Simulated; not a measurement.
# Simulated STM of Al(110)-(1x2) missing row, part 3 of 3

Wanted: filled- and empty-state images of Al(110)-(1x2) missing row.

Plane-wave DFT, PBEsol, built-in PAW (the session's first sound run).

So far, work function, upper face (eV): step 2 (relaxation) 3.99.

### Step 3. Images and spectra (continued)

Level of this step: plane-wave DFT, PBEsol, built-in PAW; Tersoff-Hamann images.

Band density in the ca plane at fractional y = 0.000, with atoms of Al within 0.2 Å of it.

Ten steps, logarithmic in the rise over the least value, from '0' (0.000 Å⁻³) to '9' (0.050 Å⁻³), each cell a mean:
```
00000011346899867999986679999767998753210000
00000001346799989999998889999888998643110000
00000001235688999998888888888888876542100000
00000001234567888988888888888887765431100000
00000001123456778888888877888887654321000000
00000001123456778888888888899876542110000000
00000001234567788888888888999876432100000000
00000001235678899998888999998875421000000000
00000001346789999999999999988765321000000000
00000012356899878999998789987654321000000000
00000012357899767899997679987654211000000000
00000012356899877999997679987654311000000000
00000011346899989999998899987754321000000000
00000001245788999998889999998765421000000000
00000001234567888998888889999876431100000000
00000001123456778888888888899876532100000000
00000001123456778888888878899876543210000000
00000001134567788888888887888887654321000000
00000001234678899988888888888888876532100000
00000001245789999998998888889989987643100000
00000011346899878999997789999878998653210000
00000012356899767899986579999767998753210000
```
Columns run along c (16.0 Å, from fractional 0.13 to 0.84 of the cell), rows up along a (8.1 Å). Atoms in or near the plane, at fractional coordinates: Al at (0.37, 0.00), Al at (0.37, 0.50), Al at (0.50, 0.00), Al at (0.50, 0.50), Al at (0.62, 0.00).

By hand: a state at energy E under a flat barrier decays with κ = 0.512 √(barrier in eV) Å⁻¹. For the window at +0.05 V the mean barrier is 4.05 − (+0.03) = 4.03 eV, so κ = 1.03 Å⁻¹ for states at the zone centre; the fit gives 1.35 Å⁻¹. It is larger, as for states with momentum along the surface, which decay faster.

Over the biases and setpoints the corrugation runs from 0.96 to 1.9 Å.

### Step 4. A changed input

A run with a changed input: it repeats the earlier run that gave the images with kpoints.mp_grid.grid from [8, 20, 1] to [2, 5, 1]; its output block differs too.

Contents of input.yaml:

```yaml
crystal:
  lattice:
    - [8.1, 0.0, 0.0]
    - [0.0, 2.8637824638, 0.0]
    - [0.0, 0.0, 22.7275649276]
  atoms:
    - { symbol: Al, position: [0.0, 0.0, 0.3739951916] }
    - { symbol: Al, position: [0.5, 0.0, 0.3739951916] }
    - { symbol: Al, position: [0.25, 0.5, 0.4369975958] }
    - { symbol: Al, position: [0.75, 0.5, 0.4369975958] }
    - { symbol: Al, position: [0.0, 0.0, 0.4973816968] }
    - { symbol: Al, position: [0.5, 0.0, 0.5019096658] }
    - { symbol: Al, position: [0.2562190961, 0.5, 0.5605822313] }
    - { symbol: Al, position: [0.7437809039, 0.5, 0.5605822313] }
    - { symbol: Al, position: [0.0, 0.0, 0.6174820451] }
kpoints:
  mp_grid: { grid: [2, 5, 1] }
hamiltonian:
  xc: pbesol
scf:
  occupations: { method: fermi_dirac, width: 0.05 }
  convergence: { dr2_threshold: 1.0e-09 }
  n_extra_bands: 20
efield:
  axis: 3
  dipole_correction: true
  ramp_position: 0.97
  ramp_width: 0.06
output:
  band_densities: [{ e_range: [-0.4, 0] }, { e_range: [0, 0.4] }]
  write_potential: true
  write_density: true
  volumetric_format: npy
```

On the command line:

```
$ dft run input.yaml --threads 2 --pin off --max-ram 3072MiB --backend cpu --events-out ev --progress --plain --runs-dir out
```

Numbers of over 12 decimals in the logs are rounded to 6 here.

The program printed:

```text
[...]
Crystal: 9 atoms, lattice volume = 527.203 Å³
Basis set: ecut = 420 eV, 10381 PW (Γ)
Bands: 34, of which v1, the nominal top of the filled ones, is band 14 counted from 1 (13 counted from 0)
Symmetry: 4 space group operations
[...]
k-points: 6 of 10
[...]
SCF iter   1: F=—  HF=-4717.528486 eV  |F-HF|=—  |Δ(HF+E_count)|=         —  Δρ=2.41e-3  dr2=2.11e-1  ethr=1.77e-3  p=-0.001 e·Å  D=-5.14e-4 V/Å  ΔV_dip=0.01 eV  dr2_dipole=1.81e-2  V_vac-E_F(+/−)=3.92/3.91 eV  ⟨swp⟩=8.7  Hψ=1293  notcnv=0  defer=24
[...]
SCF iter  10: F=-4717.506500 eV  HF=-4717.506500 eV  |F-HF|=1.07e-10  |Δ(HF+E_count)|=   2.65e-9  Δρ=1.40e-7  dr2=6.03e-10  ethr=3.70e-12  p=0.018 e·Å  D=6.09e-3 V/Å  ΔV_dip=-0.14 eV  dr2_dipole=2.25e-10  V_vac-E_F(+/−)=3.96/4.09 eV  ⟨swp⟩=17.3  Hψ=1223  notcnv=0
SCF 1 converged in 10 iterations: F = -4717.506500 eV  dr2 = 6.03e-10
[...]
SCF converged after 10 iterations
Free energy (F): -4717.506500 eV
[...]
Internal energy: -4717.477100 eV  (E = F + TS)
E sigma→0 (E₀):  -4717.491800 eV
Entropy (-TS):   -0.029400 eV (-3.267 meV/atom)
Fermi energy:    -0.566053 eV
Dipole field:    D = 0.006077 V/Å  (p = 0.017704 e·Å, saw-weighted, corrected)
Work function:   Φ+ = 3.9566 eV   Φ− = 4.0947 eV
[...]
--- Band table (eV; the first three rows and the last of 6) ---
  k-point 0: bands = [... 10 lower, -2.9142, -1.6838, -1.2669, -0.8673, -0.1400, -0.0569, 0.7534, 1.7674, ... 16 higher]
  k-point 1: bands = [... 10 lower, -2.2535, -1.1408, -0.6131, -0.2062, 0.1178, 0.5603, 0.6027, 1.3496, ... 16 higher]
  k-point 2: bands = [... 10 lower, -2.5246, -1.3376, -1.0189, -0.9258, -0.3200, -0.3175, -0.2265, 0.2233, ... 16 higher]
  k-point 5: bands = [... 10 lower, -2.6168, -1.5745, -1.2440, -0.7892, -0.5196, -0.3135, 0.0463, 0.2799, ... 16 higher]
--- Band densities, each state counted as filled ---
  window                                       electrons  max residual (eV)  cut levels
  e_range: [-0.4, 0]                            1.800000             7.3e-6           0
  e_range: [0, 0.4]                             2.400000             2.0e-5           0
```

It took 17 s on 2 threads of Arm Neoverse N1, shared host; peak memory 0.57 GiB.

```csv
quantity,this run,earlier run,difference
"work function, upper face (eV)",3.957,4.050,-0.093
"work function, lower face (eV)",4.095,4.129,-0.034
dipole along the normal (e·Å),0.01770,0.01009,0.0076
decay constant at -0.4 V (Å⁻¹),1.133,1.182,-0.049
decay constant at +0.4 V (Å⁻¹),1.327,1.232,0.095
```

What moves beyond 0.01 in its unit (for the dipole 0.5 % and 5e-5 e·Å): dipole along the normal (+0.00762 e·Å), decay constant at +0.4 V (+0.0946 Å⁻¹), work function, upper face (-0.0934 eV), decay constant at -0.4 V (-0.0493 Å⁻¹) and work function, lower face (-0.034 eV).

The change shows in the results, which are not taken further.

### Step 5. Summary of results

```yaml
work_function: 4.05 eV
filled_states_sample_bias_minus_0p05_v_setpoint_the_mean_density_at_5_a: corrugation 1.5 Å, highest over Al
filled_states_sample_bias_minus_0p4_v_setpoint_the_mean_density_at_3_a: corrugation 1.9 Å, highest over Al
filled_states_sample_bias_minus_0p4_v_setpoint_the_mean_density_at_5_a: corrugation 1.7 Å, highest over Al
filled_states_sample_bias_minus_1p2_v_setpoint_the_mean_density_at_3_a: corrugation 1.8 Å, highest over Al
filled_states_sample_bias_minus_1p2_v_setpoint_the_mean_density_at_5_a: corrugation 1.7 Å, highest over Al
empty_states_sample_bias_plus_0p4_v_setpoint_the_mean_density_at_3_a: corrugation 1.9 Å, highest over Al
empty_states_sample_bias_plus_0p4_v_setpoint_the_mean_density_at_5_a: corrugation 1.3 Å, highest over Al
empty_states_sample_bias_plus_1p2_v_setpoint_the_mean_density_at_3_a: corrugation 1.5 Å, highest over Al
empty_states_sample_bias_plus_1p2_v_setpoint_the_mean_density_at_5_a: corrugation 0.96 Å, highest over Al
```

What this shows: The bright spots lie over Al in the filled states and over Al in the empty states, with corrugations from 0.96 to 1.9 Å. Between 3 and 5 Å the density falls as exp(−2κz) with κ from 0.99 to 1.35 Å⁻¹, so the current drops by a factor of 7.2 to 15 per ångström. Windows of 0.1 eV or less hold few states of the mesh, so their images are sensitive to sampling. The Tersoff-Hamann model takes an s-wave tip and leaves out forces between tip and sample. The in-plane cell was held at the value typed in, not relaxed.

[Logs are printed without paths, hosts, clocks, repeated set-up lines and the standing remarks that a program may print on its own settings, such as how far it seeks lower states.]

[Hosts, paths, dates, database ids (printed as entryN), source tags and the programs' standing remarks are cut or masked in the printed files.]
